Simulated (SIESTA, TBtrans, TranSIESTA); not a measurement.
# Transport through 3 layers of Au in Ir(100), on the host's in-plane sites, part 4 of 4

Aim: the current through 3 layers of Au in Ir(100), on the host's in-plane sites as the bias grows, with the potential solved under bias. The current runs along the third cell vector; the first and last atoms are layers of the leads.

SIESTA 5.4.2, TranSIESTA 5.4.2 and TBtrans 5.4.2; LDA, numerical atomic orbitals (DZP), PseudoDojo norm-conserving files converted to PSML; Green functions with half-infinite leads (the session's first sound run).

So far, transmission at the Fermi level: step 4 (transmission at zero bias) 0.528; step 6 (bias 0.1 V) 0.483; step 8 (bias 0.2 V) 0.459.

### 10. Comparing the runs

The runs compared:

```tsv
bias (V)	excess charge of the open region (e)
0.1	7.81e-4
0.2	9.58e-4
0.3	8.43e-4
```

The runs together. Table of potential energy less that at 0 V by z:

```tsv
z (Å)	0.1 (eV)	0.2 (eV)	0.3 (eV)
0	0.0500	0.100	0.150
1	0.0497	0.101	0.151
2	0.0494	0.101	0.151
3	0.0491	0.102	0.152
4	0.0487	0.103	0.153
5	0.0482	0.104	0.154
6	0.0477	0.105	0.154
7	0.0476	0.107	0.157
8	0.0452	0.0995	0.144
9	0.0308	0.0661	0.0943
10	0.0307	0.0629	0.0939
11	0.0316	0.0603	0.0870
12	0.0188	0.0304	0.0406
13	0.0124	0.0131	0.0122
14	0.00279	-0.00613	-0.0173
15	-0.00492	-0.0260	-0.0498
16	-0.00587	-0.0268	-0.0540
17	-0.0116	-0.0334	-0.0656
18	-0.0206	-0.0473	-0.0841
19	-0.0244	-0.0522	-0.0902
20	-0.0309	-0.0640	-0.105
21	-0.0321	-0.0680	-0.111
22	-0.0350	-0.0723	-0.114
23	-0.0277	-0.0608	-0.104
24	-0.0348	-0.0702	-0.116
25	-0.0522	-0.106	-0.162
26	-0.0498	-0.103	-0.156
27	-0.0497	-0.102	-0.155
28	-0.0496	-0.102	-0.154
29	-0.0497	-0.102	-0.153
30	-0.0498	-0.102	-0.153
31	-0.0500	-0.101	-0.152
32	-0.0502	-0.101	-0.151
```

### 11. Transmission and current under bias, bias 0.3 V

This step: LDA, numerical atomic orbitals (DZP), PseudoDojo norm-conserving files converted to PSML; open system by non-equilibrium Green functions (TBtrans 5.4.2).

Input file TBT.fdf:

```
TS.Voltage 0.3 eV
%block TBT.k
  18 0 0 0.0
  0 18 0 0.0
  0 0 1 0.0
%endblock TBT.k
%block TBT.Contour.line
  from -1.02 eV to 1.02 eV
  delta 0.04 eV
  method mid-rule
%endblock TBT.Contour.line
TBT.T.Bulk true
TBT.DOS.Gf true
TBT.T.Eig 0
TBT.Elecs.Eta 0.0001 eV
%include DEV.fdf
```

Launch:

```bash
$ OMP_NUM_THREADS=1 mpirun -n 4 tbtrans TBT.fdf > main.tbt0.3.out
```

Log:

```text
[set-up: chosen lines alone; mixer, timer, moment and ruler lines and repeats of a warning are left out throughout]
                           *  WELCOME TO TBtrans  *
reinit: Reading from file TBT.fdf
reinit: System Label: DEV
tbt: Number of transport k-points = 164
tbt: Electronic temperature (reference)             =  300.0000 K
tbt: Voltage                                        =    0.3000 Volts
tbt:           >> Electrodes <<
tbt: >> Left
tbt:   Chemical shift                               =    0.150000 eV
[...]
tbt:   Chemical shift                               =   -0.150000 eV
tbt:   Electronic temperature                       =  300.000000 K
tbt:   Electrode self-energy imaginary Eta          =  0.1000E-03 eV
ts:              >> TBtrans contour <<
 Left principal cell is perfect!
 Right principal cell is perfect!
Region (8): [A]-device
  [ 5 -- 12 ]
  [ 1 -- 4 ]
  [ 5 -- 7 ]
  [ 13 -- 16 ]
  [ 9 -- 12 ]
Region (3): [TRI] device region
tbt: [memory] sum of electrode and sparse: 8.659 MB
tbt: Estimated file size of DEV.TBT.nc: 9.804 MB
[...]
Currents (ensure entire Fermi function window):
Left -> Right, V [V] / I [A]: 0.300000     V / 0.529153E-05 A
Left -> Right, V [V] / P [W]: 0.300000     V / -.770045E-06 W
```

It took 65 s on 4 MPI ranks of Intel Xeon 6975P-C (Granite Rapids), shared host; peak memory 0.22 GiB.

One spin; bias 0.3 V. Transmission against energy, zero at the mean Fermi level:

```tsv
energy (eV)	transmission
-1.000	0.366
-0.920	0.314
-0.880	0.323
-0.800	0.359
-0.720	0.397
-0.640	0.355
-0.600	0.345
-0.520	0.367
-0.440	0.333
-0.360	0.352
-0.320	0.344
-0.240	0.418
-0.160	0.419
-0.120	0.443
-0.040	0.448
0.000	0.461
0.040	0.460
0.120	0.477
0.160	0.493
0.240	0.518
0.320	0.554
0.360	0.607
0.440	0.630
0.520	0.635
0.600	0.615
0.640	0.606
0.720	0.561
0.800	0.600
0.880	0.604
0.920	0.605
1.000	0.613
```

The current is 10.6 μA for both spins, so I/V is 0.455 G0. TBtrans prints one spin, half of that.

### 12. Comparing the runs

The series side by side:

```tsv
bias (V)	current (A, both spins)
0.1	3.73e-6
0.2	7.19e-6
0.3	1.06e-5
```

The runs together. Table of transmission by energy, zero at the mean Fermi level:

```tsv
energy (eV)	0.1	0.2	0.3
-1.000	0.356	0.347	0.366
-0.960	0.356	0.358	0.331
-0.880	0.342	0.290	0.323
-0.840	0.390	0.356	0.335
-0.800	0.442	0.412	0.359
-0.720	0.443	0.422	0.397
-0.680	0.468	0.436	0.384
-0.640	0.430	0.402	0.355
-0.560	0.349	0.347	0.354
-0.520	0.356	0.344	0.367
-0.440	0.388	0.378	0.333
-0.400	0.373	0.360	0.358
-0.360	0.407	0.361	0.352
-0.280	0.438	0.411	0.354
-0.240	0.454	0.421	0.418
-0.200	0.449	0.453	0.425
-0.120	0.482	0.436	0.443
-0.080	0.461	0.447	0.424
-0.040	0.468	0.451	0.448
0.000	0.483	0.459	0.461
0.040	0.482	0.476	0.460
0.080	0.517	0.474	0.473
0.120	0.509	0.505	0.477
0.200	0.537	0.513	0.500
0.240	0.573	0.518	0.518
0.280	0.576	0.566	0.535
0.360	0.620	0.605	0.607
0.400	0.607	0.619	0.580
0.440	0.630	0.577	0.630
0.520	0.593	0.591	0.635
0.560	0.583	0.625	0.628
0.640	0.623	0.585	0.606
0.680	0.619	0.602	0.563
0.720	0.642	0.596	0.561
0.800	0.628	0.606	0.600
0.840	0.594	0.603	0.607
0.880	0.609	0.600	0.604
0.960	0.636	0.612	0.608
1.000	0.638	0.637	0.613
```

### 13. The I-V curve

This step: LDA, numerical atomic orbitals (DZP), PseudoDojo norm-conserving files converted to PSML; open system by non-equilibrium Green functions (SIESTA post-processed).

The currents of all voltages are gathered, beside the estimate that a fixed zero-bias T(E) would give.

Current through one cell, both spins against bias:

```tsv
bias (V)	self-consistent (μA)	from the zero-bias transmission (μA)
0.000	0	0
0.100	3.73	3.97
0.200	7.19	7.90
0.300	10.6	11.9
```

### 14. Summary of results

```
conductance, first run      : 0.513 G₀
current at 0.3 V, first run : 10.6 μA
```

In words: The junction conducts 0.513 G0 at zero bias and carries 10.6 μA at 0.3 V. The junction passes 25 % of what the lead's channels allow. At 0.3 V the self-consistent current is 0.89 times what the zero-bias transmission gives. At 0.3 V, 67 % of the bias drops between the leads' faces. The geometry stands as built, unrelaxed; at zero bias the first case bears forces up to 0.69 eV/Å on atoms away from the electrode layers. The transverse mesh and the energy step were not refined, so the conductance is not shown to be converged. TranSIESTA warns that the electrodes have fewer than the 20 k-points along the current that it recommends. The film keeps the host's in-plane lattice and layer stacking, a strained phase that need not be stable. Spin-orbit coupling is left out.

[Logs are printed without paths, hosts, clocks, repeated set-up lines and the standing remarks that a program may print on its own settings, such as how far it seeks lower states.]

[Hosts, paths, dates, database ids (printed as entryN), source tags and the programs' standing remarks are cut or masked in the printed files.]

[The hand estimate by Mott's formula is printed only where it lies within 25 % of the full integral.]
